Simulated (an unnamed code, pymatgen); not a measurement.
# From a powder pattern to the unit cell

Radiation: X-rays of λ = 1 Å. One phase. It contains Ba and Sc.

The pattern is calculated, not measured: kinematic powder X-ray diffraction, neutral independent atoms without anomalous dispersion, Lorentz-polarisation factor of an unpolarised beam without monochromator (pymatgen; isotropic B of 0.83 Å² (Ba) and 1.07 Å² (Sc)). Listed are the 25 strongest lines between 2° and 70°.

2θ in degrees (relative intensity): 11.595 (30), 16.427 (26), 20.153 (100), 23.312 (50), 26.109 (16), 28.652 (12), 33.203 (32), 35.281 (8.2), 37.258 (5.6), 39.149 (37), 40.966 (10), 42.719 (3.6), 44.416 (6.3), 47.665 (4.3), 49.227 (4.4), 50.754 (3.0), 52.248 (12), 53.713 (10), 55.150 (2.9), 56.563 (1.3), 59.323 (6.8), 62.006 (2.7), 63.322 (6.8), 65.911 (2.1), 69.700 (1.7)

Find the lattice, the cell and the symmetry.

Take 1/d² = (2 sin θ/λ)² for each line. The values are whole multiples N of one number, 0.040817 Å⁻², so the metric is cubic with N = h² + k² + l².

```
2θ (°)  1/d² (Å⁻²)   N       hkl  a = d√N (Å)
11.595     0.04081   1       100       4.9499
16.427     0.08164   2       110       4.9496
20.153     0.12245   3       111       4.9498
23.312     0.16327   4       200       4.9496
26.109     0.20408   5       210       4.9497
28.652     0.24490   6       211       4.9497
33.203     0.32653   8       220       4.9498
35.281     0.36734   9  221, 300       4.9498
37.258     0.40817  10       310       4.9497
39.149     0.44899  11       311       4.9497
40.966     0.48980  12       222       4.9497
42.719     0.53062  13       320       4.9497
44.416     0.57145  14       321       4.9497
47.665     0.65307  16       400       4.9497
49.227     0.69387  17  322, 410       4.9498
50.754     0.73470  18  411, 330       4.9497
52.248     0.77551  19       331       4.9497
53.713     0.81634  20       420       4.9497
55.150     0.85714  21       421       4.9498
56.563     0.89796  22       332       4.9497
59.323     0.97960  24       422       4.9497
62.006     1.06124  26  431, 510       4.9497
63.322     1.10205  27  511, 333       4.9497
65.911     1.18369  29  432, 520       4.9497
69.700     1.30613  32       440       4.9497
```

Cell: a = 4.9497 Å; volume 121.3 Å³.

In the true structure no condition holds for general hkl: the lattice is primitive. The space group sets no further condition on zones or rows. Absences alone leave P23, Pm-3, P432, P-43m and Pm-3m; intensities must choose among them.

The lines alone don't give the cell's content. In the model, 1 formula unit of BaSc3 fills the cell, 30.3 Å³ a site, density 3.73 g/cm³.

The pattern was computed from this structure, BaSc3, Pm-3m (no. 221):

| site | atom | x | y | z |
| --- | --- | --- | --- | --- |
| 1a | Ba | 0 | 0 | 0 |
| 3c | Sc | 1/2 | 0 | 1/2 |

A made-up structure: cell and coordinates come from a PBE relaxation of a made-up starting structure.

What the underlying runs cost (BaSc3), all on 4 threads of Arm Neoverse V1, shared host:

| program | run | level | atoms | k-mesh | cutoff | wall time |
| --- | --- | --- | --- | --- | --- | --- |
| pymatgen | X-ray powder pattern | – | – | – | – | 1.5 s |
| unnamed code | cell relaxation | PBE | 4 | 6×6×6 | 420 eV | 4.5 s |

[Logs are printed without paths, hosts, clocks, repeated set-up lines and the standing remarks that a program may print on its own settings, such as how far it seeks lower states.]

[A formula made up here can match a known compound.]
